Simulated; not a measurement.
**Phonons of Au-Ag-Au stack of (111) layers**

The plan: relax Au-Ag-Au stack of (111) layers, check its phonons, and, if the lattice is stable, compute its Eliashberg function and ρ(T).

Calculated with an electronic-structure code; DFT PBE, scalar-relativistic, plane waves, PAW; PAW set soft_1.

## (1) The structure

The cell holds 3 atoms: 2 Au and 1 Ag. Cell: a = 2.892 Å, b = 2.892 Å, c = 15.723 Å, α = 90.0°, β = 90.0°, γ = 120.0°. Vacuum lies along c.

## (2) Relaxation

Lattice constant and positions set the bands and the force constants, so the cell is relaxed first.

Input file input.yaml:

```yaml
crystal:
  lattice:
    - [2.89207, 0.0, 0.0]
    - [-1.44603, 2.5046, 0.0]
    - [0.0, 0.0, 15.72273]
  atoms:
    - { symbol: Au, position: [0.0, 0.0, 0.34981213] }
    - { symbol: Ag, position: [0.33333333, 0.66666667, 0.5] }
    - { symbol: Au, position: [0.66666667, 0.33333333, 0.65018787] }
  periodic: [true, true, false]
kpoints:
  mp_grid: { grid: [12, 12, 1] }
hamiltonian:
  xc: pbe
  pseudopotentials: { kind: paw, paw: { folder: soft_1 } }
scf:
  occupations: { method: gaussian, width: 0.1 }
output:
  forces: true
  stress: true
  eigenvalues: true
  write_density: true
  write_potential: true
  elf: true
  volumetric_format: npy
relax:
  adjacent_minimum: "off"
  f_tol: 0.005
  max_steps: 80
  cell: { stress_2d_tol: 0.02 }
```

Started as:

```bash
$ dft run input.yaml --threads 8 --pin off --max-ram 20480MiB --backend cpu --events-out ev --progress --plain --runs-dir out
```

Numbers of over 12 decimals in the logs are rounded to 6 here.

Log:

```text
Warning: crystal.periodic: the lattice vector that does not repeat stood 0.000° off the slab's normal, 15.723 Å along it as the deck builds it. The run solves the slab on a vector along the normal, 33.245 Å long, with every atom where it was (on the deck's vector they left 11.00 Å outside them, and the widest stretch free of ions among them is 2.36 Å). A fractional position that the run reports is one of the run's ce [...]
crystal.periodic: the lattice vector that does not repeat stood 0.000° off the slab's normal, 15.723 Å along it as the deck builds it. The run solves the slab on a vector along the normal, 33.245 Å long, with every atom where it was (on the deck's vector they left 11.00 Å outside them, and the widest stretch free of ions among them is 2.36 Å). A fractional position that the run reports is one of the run's cell, which [...]
Engine: dft, aarch64-unknown-linux-gnu
Pseudopotentials: kind: paw
Pseudopotential: Au, paw, valence charge 19, recommended cutoff 420 eV (normal), soft_1/Au.paw
Pseudopotential: Ag, paw, valence charge 19, recommended cutoff 420 eV (normal), soft_1/Ag.paw
Functional definition: PBE
  parameter kappa = 0.804
  parameter beta = 0.066725
  exchange = pbe_x(kappa = kappa, mu = beta*pi^2/3)
  correlation = pbe_c(beta = beta)
Crystal: 3 atoms, lattice volume = 240.813 Å³
Basis set: ecut = 420 eV, 4707 PW (Γ), exchange–correlation on 40×40×450 points (8 copies of the dense FFT grid, shifted against one another)
Bands: 35, of which v1, the nominal top of the filled ones, is band 29 counted from 1 (28 counted from 0)
Symmetry: 12 space group operations
Space group: P-3m1 (ITA 164), of the structure as read, at distance tolerance 6.2e-5 Å
k-points: 19 of 144
Non-local potential: Au, projectors of the file, l = 0: 3, l = 1: 2, l = 2: 2, l = 3: 1
Non-local potential: Ag, projectors of the file, l = 0: 3, l = 1: 2, l = 2: 2, l = 3: 1
PAW form: soft (Blöchl's): semilocal exchange-correlation on the pseudo side does not see the compensation charge
PAW one-centre angular grid: Au, 590 points (default); XC on 64 Gauss nodes
PAW one-centre angular grid: Ag, 590 points (default); XC on 64 Gauss nodes
Initial density: superposition of atomic densities (neutral atoms: chi_scale 0, normalization atom)
Initial wavefunctions: pseudopotential atomic-orbital guess
Functional: x = pbe(κ = 0.804, μ = 0.219515), c = pbe(β = 0.066725)
SCF iter   1: F=—  HF=-33893.283809 eV  |F-HF|=—  |Δ(HF+E_count)|=         —  Δρ=3.07e-2  dr2=2.58e0  ethr=3.10e-3  ⟨swp⟩=15.5  Hψ=4999  notcnv=0  defer=1
preconditioner: auto → LDOS  [metal: Δε(μ)=0.079 eV  Ē_g=8.660 eV  σ=0.100 eV  W_gap=0.37  n_scr=22 (ndim 8)  ℏωp=13.7 eV  f_vac=0.743  D(μ)=1.49/eV (n_scr^D=10)  β→1.0]
SCF iter   2: F=—  HF=-33893.213628 eV  |F-HF|=—  |Δ(HF+E_count)|=   7.02e-2  Δρ=3.23e-2  dr2=2.06e0  ethr=3.10e-3  ⟨swp⟩=3.4  Hψ=1822  notcnv=0  defer=28
SCF iter   3: F=—  HF=-33892.585722 eV  |F-HF|=—  |Δ(HF+E_count)|=   6.28e-1  Δρ=4.69e-3  dr2=5.13e-2  ethr=3.10e-3  ⟨swp⟩=3.2  Hψ=1563  notcnv=0  defer=30
SCF iter   4: F=—  HF=-33892.588997 eV  |F-HF|=—  |Δ(HF+E_count)|=   3.27e-3  Δρ=2.12e-3  dr2=1.20e-2  ethr=8.99e-5  ⟨swp⟩=3.1  Hψ=1587  notcnv=0  defer=29
SCF iter   5: F=—  HF=-33892.586867 eV  |F-HF|=—  |Δ(HF+E_count)|=   2.13e-3  Δρ=6.81e-4  dr2=1.74e-3  ethr=2.10e-5  ⟨swp⟩=3.5  Hψ=1400  notcnv=0  defer=29
SCF iter   6: F=—  HF=-33892.587056 eV  |F-HF|=—  |Δ(HF+E_count)|=   1.89e-4  Δρ=3.81e-4  dr2=4.25e-4  ethr=3.06e-6  ⟨swp⟩=3.2  Hψ=1475  notcnv=0  defer=29
SCF iter   7: F=—  HF=-33892.586946 eV  |F-HF|=—  |Δ(HF+E_count)|=   1.10e-4  Δρ=1.93e-4  dr2=1.07e-4  ethr=7.46e-7  ⟨swp⟩=3.3  Hψ=1334  notcnv=0  defer=29
SCF iter   8: F=—  HF=-33892.586942 eV  |F-HF|=—  |Δ(HF+E_count)|=   4.12e-6  Δρ=1.78e-4  dr2=5.72e-5  ethr=1.87e-7  ⟨swp⟩=2.9  Hψ=1412  notcnv=0  defer=29
SCF iter   9: F=—  HF=-33892.586896 eV  |F-HF|=—  |Δ(HF+E_count)|=   4.59e-5  Δρ=7.21e-5  dr2=8.92e-6  ethr=1.00e-7  ⟨swp⟩=3.0  Hψ=1455  notcnv=0  defer=29
SCF iter  10: F=—  HF=-33892.586893 eV  |F-HF|=—  |Δ(HF+E_count)|=   3.10e-6  Δρ=1.54e-5  dr2=5.06e-7  ethr=1.56e-8  ⟨swp⟩=3.5  Hψ=1539  notcnv=0  defer=29
iter 11 did not close the SCF: its close was put off until two iterations running show no level that it waits for move by more than its bar (scf_convergence_deferred on its scf_iter line)
SCF iter  11: F=-33892.586893 eV  HF=-33892.586893 eV  |F-HF|=2.11e-10  |Δ(HF+E_count)|=   1.73e-7  Δρ=9.39e-7  dr2=6.85e-9  ethr=1.75e-10  ⟨swp⟩=29.3  Hψ=7995  notcnv=0
iter 12 did not close the SCF: its close was put off until two iterations running show no level that it waits for move by more than its bar (scf_convergence_deferred on its scf_iter line)
SCF iter  12: F=-33892.586893 eV  HF=-33892.586893 eV  |F-HF|=5.09e-10  |Δ(HF+E_count)|=   4.15e-9  Δρ=4.26e-7  dr2=6.07e-10  ethr=1.20e-11  ⟨swp⟩=12.4  Hψ=5277  notcnv=0
SCF iter  13: F=-33892.586893 eV  HF=-33892.586893 eV  |F-HF|=1.02e-10  |Δ(HF+E_count)|=  3.71e-10  Δρ=1.03e-7  dr2=2.51e-11  ethr=1.07e-12  ⟨swp⟩=10.4  Hψ=5006  notcnv=0
SCF 1 converged in 13 iterations: F = -33892.586893 eV  dr2 = 2.51e-11
  greatest PAW one-centre occupation: 1.001 electrons in one spin orbital (limit 2), on the Ag atom at site 1 (counted from 0), in its partial waves of l = 0
relax step   1: F+E_penalty+E_count = -33892.58689270 eV  Δ(F+E_penalty+E_count) = +0.000e0 eV  max|allowed force component| = 2.341e-1 eV/Å  Δτ_max = 0.0000 Å  P = -1.739 N/m  Ω = 240.813 Å³  fix = [c, alpha, beta]  reactions: c -0.000 N/m  (13 SCF iters, dr2 threshold 1.00e-7 eV, accepted)
Crystal: 3 atoms, lattice volume = 233.893 Å³
Basis set: ecut = 420 eV, 4587 PW (Γ), exchange–correlation on 40×40×450 points (8 copies of the dense FFT grid, shifted against one another)
Initial density: handed on by an earlier stage of this run
Initial wavefunctions: those handed on with the density
iter 1 solved again at ethr=6.60e-5 eV; its pass at ethr=3.10e-3 eV (dr2=3.76e-2 eV) is discarded
SCF iter   1: F=—  HF=-33892.655814 eV  |F-HF|=—  |Δ(HF+E_count)|=         —  Δρ=4.79e-3  dr2=3.85e-2  ethr=6.60e-5  ⟨swp⟩=3.5  Hψ=5126  notcnv=0
preconditioner: auto → LDOS  [insulator: Δε(μ)=0.242 eV  Ē_g=9.184 eV  σ=0.100 eV  W_gap=0.51  n_scr=22 (ndim 8)  ℏωp=13.9 eV  f_vac=0.734  D(μ)=0.50/eV (n_scr^D=6)  ε∞_Penn≈3.3  β→1.0]
SCF iter   2: F=—  HF=-33892.663893 eV  |F-HF|=—  |Δ(HF+E_count)|=   8.08e-3  Δρ=3.31e-3  dr2=9.07e-2  ethr=6.60e-5  ⟨swp⟩=2.8  Hψ=1423  notcnv=0  recentre
SCF iter   3: F=—  HF=-33892.646043 eV  |F-HF|=—  |Δ(HF+E_count)|=   1.78e-2  Δρ=1.32e-3  dr2=3.64e-3  ethr=6.60e-5  ⟨swp⟩=3.1  Hψ=1629  notcnv=0
[...]
iter 1 solved again at ethr=8.94e-6 eV; its pass at ethr=3.10e-3 eV (dr2=5.09e-3 eV) is discarded
SCF iter   1: F=—  HF=-33892.635021 eV  |F-HF|=—  |Δ(HF+E_count)|=         —  Δρ=1.58e-3  dr2=5.36e-3  ethr=8.94e-6  ⟨swp⟩=4.8  Hψ=5201  notcnv=0
preconditioner: auto → LDOS  [insulator: Δε(μ)=0.232 eV  Ē_g=9.430 eV  σ=0.100 eV  W_gap=0.55  n_scr=22 (ndim 8)  ℏωp=14.2 eV  f_vac=0.732  D(μ)=0.54/eV (n_scr^D=6)  ε∞_Penn≈3.3  β→1.0]
SCF iter   2: F=—  HF=-33892.636379 eV  |F-HF|=—  |Δ(HF+E_count)|=   1.36e-3  Δρ=1.85e-3  dr2=9.45e-3  ethr=8.94e-6  ⟨swp⟩=3.1  Hψ=1526  notcnv=0
SCF iter   3: F=—  HF=-33892.633713 eV  |F-HF|=—  |Δ(HF+E_count)|=   2.67e-3  Δρ=2.48e-4  dr2=1.04e-4  ethr=8.94e-6  ⟨swp⟩=2.7  Hψ=1264  notcnv=0
SCF iter   4: F=—  HF=-33892.633677 eV  |F-HF|=—  |Δ(HF+E_count)|=   3.57e-5  Δρ=1.61e-4  dr2=6.14e-5  ethr=1.83e-7  ⟨swp⟩=3.5  Hψ=1677  notcnv=0
SCF iter   5: F=—  HF=-33892.633662 eV  |F-HF|=—  |Δ(HF+E_count)|=   1.50e-5  Δρ=2.88e-5  dr2=7.58e-7  ethr=1.08e-7  ⟨swp⟩=2.9  Hψ=1180  notcnv=0
SCF iter   6: F=—  HF=-33892.633663 eV  |F-HF|=—  |Δ(HF+E_count)|=   8.32e-7  Δρ=1.05e-5  dr2=3.54e-7  ethr=5.26e-10  ⟨swp⟩=24.4  Hψ=8457  notcnv=0
iter 7 did not close the SCF: its close was put off until two iterations running show no level that it waits for move by more than its bar (scf_convergence_deferred on its scf_iter line)
SCF iter   7: F=-33892.633663 eV  HF=-33892.633663 eV  |F-HF|=4.86e-9  |Δ(HF+E_count)|=  7.42e-10  Δρ=4.35e-6  dr2=2.23e-8  ethr=5.26e-10  ⟨swp⟩=17.2  Hψ=6276  notcnv=0
SCF iter   8: F=-33892.633663 eV  HF=-33892.633663 eV  |F-HF|=5.14e-9  |Δ(HF+E_count)|=  2.18e-11  Δρ=1.60e-6  dr2=2.23e-9  ethr=3.92e-11  ⟨swp⟩=11.9  Hψ=5707  notcnv=0
SCF 3 converged in 8 iterations: F = -33892.633663 eV  dr2 = 2.23e-9
relax step   3: F+E_penalty+E_count = -33892.63366321 eV  Δ(F+E_penalty+E_count) = +1.175e-2 eV  max|allowed force component| = 1.695e-2 eV/Å  Δτ_max = 0.0208 Å  P = +3.407 N/m  Ω = 225.589 Å³  energy of the carried Pulay correction = +1.449e-3 eV  fix = [c, alpha, beta]  (8 SCF iters, dr2 threshold 3.00e-7 eV, rejected (line search))
[...]
relax step   4: F+E_penalty+E_count = -33892.64974289 eV  Δ(F+E_penalty+E_count) = -4.330e-3 eV  max|allowed force component| = 2.512e-3 eV/Å  Δτ_max = 0.0020 Å  P = -0.121 N/m  Ω = 231.316 Å³  energy of the carried Pulay correction = +8.851e-4 eV  fix = [c, alpha, beta]  reactions: c -0.000 N/m  (12 SCF iters, accepted)
[...]
relax step   5: F+E_penalty+E_count = -33892.64979965 eV  Δ(F+E_penalty+E_count) = -5.676e-5 eV  max|allowed force component| = 1.033e-3 eV/Å  Δτ_max = 0.0023 Å  P = +0.005 N/m  Ω = 231.056 Å³  energy of the carried Pulay correction = +9.102e-4 eV  fix = [c, alpha, beta]  reactions: c +0.000 N/m  (6 SCF iters, dr2 threshold 1.68e-8 eV, accepted)
Initial wavefunctions: pseudopotential atomic-orbital guess (no wavefunctions were taken with the density)
iter 1 solved again at ethr=5.42e-7 eV; its pass at ethr=3.10e-3 eV (dr2=3.09e-4 eV) is discarded
SCF iter   1: F=—  HF=-33892.648875 eV  |F-HF|=—  |Δ(HF+E_count)|=         —  Δρ=5.33e-5  dr2=1.12e-6  ethr=5.42e-7  ⟨swp⟩=5.6  Hψ=7843  notcnv=0
preconditioner: auto → LDOS  [insulator: Δε(μ)=0.238 eV  Ē_g=9.312 eV  σ=0.100 eV  W_gap=0.51  n_scr=22 (ndim 8)  ℏωp=14.0 eV  f_vac=0.733  D(μ)=0.50/eV (n_scr^D=6)  ε∞_Penn≈3.3  β→1.0]
SCF iter   2: F=—  HF=-33892.648853 eV  |F-HF|=—  |Δ(HF+E_count)|=   2.21e-5  Δρ=2.85e-5  dr2=1.45e-6  ethr=1.96e-9  ⟨swp⟩=4.3  Hψ=1953  notcnv=0
SCF iter   3: F=—  HF=-33892.648853 eV  |F-HF|=—  |Δ(HF+E_count)|=   3.76e-7  Δρ=1.38e-5  dr2=3.82e-7  ethr=1.96e-9  ⟨swp⟩=2.7  Hψ=1329  notcnv=0
SCF iter   4: F=—  HF=-33892.648852 eV  |F-HF|=—  |Δ(HF+E_count)|=   9.39e-8  Δρ=3.72e-6  dr2=2.72e-8  ethr=6.70e-10  ⟨swp⟩=3.6  Hψ=1485  notcnv=0
SCF iter   5: F=—  HF=-33892.648852 eV  |F-HF|=—  |Δ(HF+E_count)|=   4.29e-9  Δρ=6.70e-7  dr2=7.00e-10  ethr=4.78e-11  ⟨swp⟩=3.4  Hψ=1466  notcnv=0
SCF iter   6: F=—  HF=-33892.648852 eV  |F-HF|=—  |Δ(HF+E_count)|=   1.09e-9  Δρ=1.68e-7  dr2=4.97e-11  ethr=1.23e-12  ⟨swp⟩=3.5  Hψ=1582  notcnv=0
SCF iter   7: F=—  HF=-33892.648852 eV  |F-HF|=—  |Δ(HF+E_count)|=  3.86e-10  Δρ=4.54e-8  dr2=5.11e-12  ethr=1.00e-12  ⟨swp⟩=1.5  Hψ=769  notcnv=0
SCF iter   8: F=-33892.648852 eV  HF=-33892.648852 eV  |F-HF|=2.91e-11  |Δ(HF+E_count)|=  8.00e-11  Δρ=2.98e-8  dr2=1.90e-12  ethr=1.00e-12  ⟨swp⟩=15.3  Hψ=4846  notcnv=0
SCF 6 converged in 8 iterations: F = -33892.648852 eV  dr2 = 1.90e-12
relax step   6: F+E_penalty+E_count = -33892.64885241 eV  Δ(F+E_penalty+E_count) = +9.472e-4 eV  max|allowed force component| = 9.911e-4 eV/Å  Δτ_max = 0.0000 Å  P = +0.009 N/m  Ω = 231.056 Å³  fix = [c, alpha, beta]  reactions: c +0.000 N/m  stress off target by 8.78e-3 N/m on what of the cell is left free  SCF on the basis re-selected at this cell (its energy is not comparable with the rows above)  (8 SCF iters)
basis re-selected at this cell: Δ(F+E_penalty+E_count) = +9.472e-4 eV, ΔP = +0.004 N/m vs the last step (what re-selecting the basis moved, of the pressure what is left beyond the Pulay correction that the steps carried, after the strain that the cell walked since its last selection, with what the two solves' SCF thresholds leave and, on support functions, any second-order correction that the steps lacked; it is no m [...]
SCF converged after 8 iterations
Free energy (F): -33892.648852 eV
Harris-Foulkes:  -33892.648852 eV  (|F-HF|=2.91e-11)
Internal energy: -33892.646360 eV  (E = F + TS)
E sigma→0 (E₀):  -33892.647606 eV
Entropy (-TS):   -0.002493 eV (-0.831 meV/atom)
Fermi energy:    -5.138677 eV
--- Per-component energies (eV) ---
  E_band       = -2039.588306
  E_kinetic    = 1622.502922
  E_local      = -255631.740088  (includes V_loc(G=0)·N_el)
  E_nonlocal   = 227.460466
  E_hartree    = 126879.042440
  E_xc         = -588.357214
  E_vxc        = -722.343840  (∫ρ·V_xc dr)
  E_paw        = -23419.019179  (= ΣΔE_a)
  E_vpaw       = -1293.556610  (= ΣTr[D̂ρ^β])
  E_aug_tail   = 0.003642  (compensation charges beyond the density's cutoff)
  E_ewald      = 117017.460652
  E_smearing   = -0.002493  (= −TS)
  E_closure    = -0.000000  (closes the sum)
  Σ components = -33892.648852   (vs F -33892.648852, Δ=0.00e0)
--- Forces (eV/Å), atoms counted from 1 ---
  atom   1  Au    -0.00000000     0.00000000     0.00099111
  atom   2  Ag    -0.00000000    -0.00000000     0.00000000
  atom   3  Au     0.00000000    -0.00000000    -0.00099111
  max |Σ_I F_I| component: 9.25e-18 eV/Å
--- 2D stress c σ (N/m, compression-positive) ---
        0.008780      -0.000000      -0.000000
       -0.000000       0.008780      -0.000000
       -0.000000      -0.000000       0.000000
  P = ½ c Tr σ = 0.0088 N/m
--- Band table (eV; the first three rows and the last of 19) ---
  k-point 0: bands = [... 25 lower, -7.4935, -7.4935, -7.3667, -7.3667, -6.8328, -5.0316, -0.7200 (-0.7217°), -0.1386 (-0.1716°), ... 2 higher]
  k-point 1: bands = [... 25 lower, -7.8590, -7.7026, -7.5209, -7.3886, -6.4339, -4.5074, -0.5796 (-0.5810°), 0.0390 (0.0054°), ... 2 higher]
  k-point 2: bands = [... 25 lower, -8.3306, -8.0582, -7.6002, -7.4428, -5.8235, -3.3845, -0.1515 (-0.1525°), 0.5705 (0.5352°), ... 2 higher]
  k-point 18: bands = [... 25 lower, -7.6969, -7.6969, -1.7635, -1.7635, -0.4669, 0.2637, 0.2637, 0.5886, ... 2 higher]
  ° read free of the cell's end (the report's vacuum.weakly_bound_levels)
--- Relaxed structure (5 steps of the walk, 4 accepted, 1 SCFs on fresh bases) ---
  F+E_penalty+E_count = -33892.64885241 eV   max|allowed force component| = 9.911e-4 eV/Å   (the final SCF, on the basis selected at the relaxed cell)
  cell:  # Å, volume = 231.0563 Å³
    - [2.832875, -2.827669133918057e-6, 0]
    - [-1.416435, 2.453344, 0]
    - [0, 0, 33.245453]
  atoms:
    - { symbol: Au, position: [1.0790918866410515e-18, -1.0790881554335335e-18, 0.161043] }
    - { symbol: Ag, position: [0.333333, 0.666667, 0.236464] }
    - { symbol: Au, position: [0.666667, 0.333333, 0.311886] }
```

Run time: 22 s. Hardware: 8 threads of Arm Neoverse N1, shared host; peak memory 0.8 GiB; 2.7 min of CPU time.

The steps of the relaxation:

| step | energy less that of the first step (eV) | largest force component (eV/Å) | volume (Å³) |
| --- | --- | --- | --- |
| 1 | 0.0000 | 0.2341 | 240.81 |
| 2 | -0.0585 | 0.0222 | 233.89 |
| 3 | -0.0468 | 0.0170 | 225.59 |
| 4 | -0.0629 | 0.0025 | 231.32 |
| 5 | -0.0629 | 0.0010 | 231.06 |
| 6* | -0.0620 | 0.0010 | 231.06 |

Relaxation steps marked * repeat the geometry before them on a plane-wave basis chosen anew for their cell, so energy and pressure can jump there. Relaxation step 3 was tried and not accepted.

Forces are held to the 12 operations that the run works with; a distortion that breaks them can't arise in this run.

| cell as run | before | after | change |
| --- | --- | --- | --- |
| a (Å) | 2.892 | 2.833 | -2.0 % |
| b (Å) | 2.892 | 2.833 | -2.0 % |

The atoms that moved most (Å, along periodic axes as changes of fractional coordinates times the final cell, across vacuum about the mean position):

| atom | dx | dy | dz | length |
| --- | --- | --- | --- | --- |
| Au3 | 0.000 | 0.000 | 0.146 | 0.146 |
| Au1 | 0.000 | 0.000 | -0.146 | 0.146 |

The relaxed structure:

```xyz
3
Lattice="2.8329 0.0000 0.0000 -1.4164 2.4533 0.0000 0.0000 0.0000 33.2455" Properties=species:S:1:pos:R:3
Au    0.0000    0.0000    5.3539
Ag    0.0000    1.6356    7.8614
Au    1.4164    0.8178   10.3688
```

This step gave:

```
metallic on mesh  : yes
gap on the k-mesh : 0 eV
```

Electrostatic potential energy in the ca plane at fractional y = 0.333, with atoms of Au within 0.2 Å of it. With pseudopotentials it is smooth inside the atoms' cores, unlike the true potential.

Ten even steps from '0' (-46 eV) to '9' (0 eV), each cell a mean:
```
99999999999998778999877899731147999999999999
99999999999999989999988998500005999999999999
99999999999999999999999998400005899999999999
99999999999999889999988998500016999999999999
99999999999998778999877899742258999999999999
99999999999987446898755789987789999999999999
99999999999986335898644689998899999999999999
99999999999987546898755789876689999999999999
```
Columns run along c (16.0 Å, from fractional 0.00 to 0.48 of the cell; values clipped at the 3rd and 97th percentile), rows up along a (2.8 Å). Atoms in or near the plane, at fractional coordinates: Au at (0.31, 0.67).

Valence density in the ca plane at fractional y = 0.333, with atoms of Au within 0.2 Å of it. It is the smooth field of the valence electrons, not physical close to the nuclei.

Values in e/Å³, 5 rows by 16 columns, each cell a mean:
```
 0  0  0  0  0  0  0  0  0  1  5  1  0  0  0  0
 0  0  0  0  0  0  0  0  0  2 12  2  0  0  0  0
 0  0  0  0  0  0  0  0  0  1  5  1  0  0  0  0
 0  0  0  0  0  1  0  1  1  0  1  0  0  0  0  0
 0  0  0  0  0  1  0  1  1  0  1  0  0  0  0  0
```
Columns run along c (16.0 Å, from fractional 0.00 to 0.48 of the cell), rows up along a (2.8 Å). Atoms in or near the plane, at fractional coordinates: Au at (0.31, 0.67).

ELF in the ca plane at fractional y = 0.333, with atoms of Au within 0.2 Å of it. It is the smooth field of the valence electrons, not physical close to the nuclei.

Ten even steps from '0' (0.00) to '9' (0.76), each cell a mean:
```
00000000001223333211222212456654321000000000
00000000001122322211122223568865321000000000
00000000000122322111122223579965321000000000
00000000001122332211122223567765321000000000
00000000001233333211222212355554311000000000
00000000001234554322344321233332210000000000
00000000001234554322344321223322110000000000
00000000001234444321244212234433210000000000
```
Columns run along c (16.0 Å, from fractional 0.00 to 0.48 of the cell), rows up along a (2.8 Å). Atoms in or near the plane, at fractional coordinates: Au at (0.31, 0.67).

The relaxation ends with a largest force component of 9.9e-4 eV/Å.

[end of part 1 of 3]

[Logs are printed without paths, hosts, clocks, repeated set-up lines and the standing remarks that a program may print on its own settings, such as how far it seeks lower states.]

[Hosts, paths, dates, database ids (printed as entryN), source tags and the programs' standing remarks are cut or masked in the printed files.]
